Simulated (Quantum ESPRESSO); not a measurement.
**Ga1-xInxAs: energy of mixing**

What does it cost to mix the two end members?

Calculated with Quantum ESPRESSO 7.5, PBEsol, GBRV 1.5 ultrasoft potentials, cutoff 680 eV, Fermi–Dirac smearing 0.02 eV, k-mesh 4×4×4, no spin polarisation, no spin-orbit coupling.

Each composition is one ordered cell of the zinc blende structure with 8 sites to fill (x is the share of In on the Ga sites), chosen so that its near-neighbour pairs are as close to random as the cell allows, with cell and atoms relaxed. The cell at x = 0.125: a = 8.0851 Å, b = 8.0851 Å, c = 8.0851 Å, α = 60.00°, β = 60.00°, γ = 60.00°.

```
atom       x       y       z
  In  0.0000  0.0000  0.0000
  As  0.3750  0.3750  0.3750
  As  0.3750  0.3750  0.8750
  As  0.3750  0.8750  0.3750
  As  0.3895  0.8702  0.8702
  As  0.8750  0.3750  0.3750
  As  0.8702  0.3895  0.8702
  As  0.8702  0.8702  0.3895
  As  0.8702  0.8702  0.8702
  Ga  0.0001  0.0001  0.4999
  Ga  0.0001  0.4999  0.0001
  Ga  0.0001  0.4999  0.4999
  Ga  0.4999  0.0001  0.0001
  Ga  0.4999  0.0001  0.4999
  Ga  0.4999  0.4999  0.0001
  Ga  0.5000  0.5000  0.5000
```

| x | formula | space group | mixing energy for each mixed site (meV) |
| --- | --- | --- | --- |
| 0 | GaAs | F-43m | 0.0 |
| 0.125 | InGa7As8 | F-43m | 24.8 |
| 0.375 | In3Ga5As8 | R3m | 52.0 |
| 0.5 | InGaAs2 | Ima2 | 48.3 |
| 0.625 | In5Ga3As8 | R3m | 49.1 |
| 0.75 | In3GaAs4 | Amm2 | 36.2 |
| 0.875 | In7GaAs8 | F-43m | 19.7 |
| 1 | InAs | F-43m | 0.0 |

**Question.** Fit the trend and give the value at x = 0.25, a row left out above.

The law is y = (1 − x) y0 + x y1 − b x(1 − x). With w = x(1 − x) and δ the distance of each inner row from the straight line, b = −Σδw/Σw².

| x | w | δ |
| --- | --- | --- |
| 0.125 | 0.1094 | 24.8 |
| 0.375 | 0.2344 | 52.0 |
| 0.5 | 0.2500 | 48.3 |
| 0.625 | 0.2344 | 49.1 |
| 0.75 | 0.1875 | 36.2 |
| 0.875 | 0.1094 | 19.7 |

Σδw = 47.43 and Σw² = 0.2314, so b = −205 meV. At x = 0.25 the law gives 38.4 meV. The run itself gives 41.6 meV, so the estimate misses by 3.2 meV; the fitted rows themselves lie up to 4.0 meV off the law.

The interaction parameter of a regular solution is Ω = −b = 205 meV for each mixed site. It is positive, and Ω/2k_B = 1189 K is the top of the miscibility gap in that model, a rough figure that leaves out vibrations, ordering and substrate strain.

One small ordered cell stands for each composition, so a random alloy may differ.

Wall times in the study that this comes from, which may hold more runs than are used here (Quantum ESPRESSO's pw.x, PBEsol, 16 atoms, k-mesh 4×4×4, cutoff 680.3 eV), on shared hosts:

| run | formula | hardware | wall time |
| --- | --- | --- | --- |
| cell relaxation, bands at fixed density and linear response | GaAs | 8 MPI ranks of Arm Neoverse V1 | 45 min |
| cell relaxation and bands at fixed density | InGa7As8 | 8 MPI ranks of Arm Neoverse N1 | 29 min |
| cell relaxation and bands at fixed density | InGa3As4 | 8 MPI ranks of Arm Neoverse V2 | 34 min |
| cell relaxation | In3Ga5As8 | 8 MPI ranks of Arm Neoverse V1 | 29 min |
| cell relaxation | InGaAs2 | 4 MPI ranks of Arm Neoverse V2 | 58 min |
| cell relaxation | In5Ga3As8 | 8 MPI ranks of Arm Neoverse V2 | 27 min |
| cell relaxation and bands at fixed density | In3GaAs4 | 8 MPI ranks of Arm Neoverse N1 | 89 min |
| cell relaxation | In7GaAs8 | 4 MPI ranks of Arm Neoverse V2 | 21 min |
| cell relaxation | InAs | 8 MPI ranks of Arm Neoverse N1 | 13 min |

[Logs are printed without paths, hosts, clocks, repeated set-up lines and the standing remarks that a program may print on its own settings, such as how far it seeks lower states.]
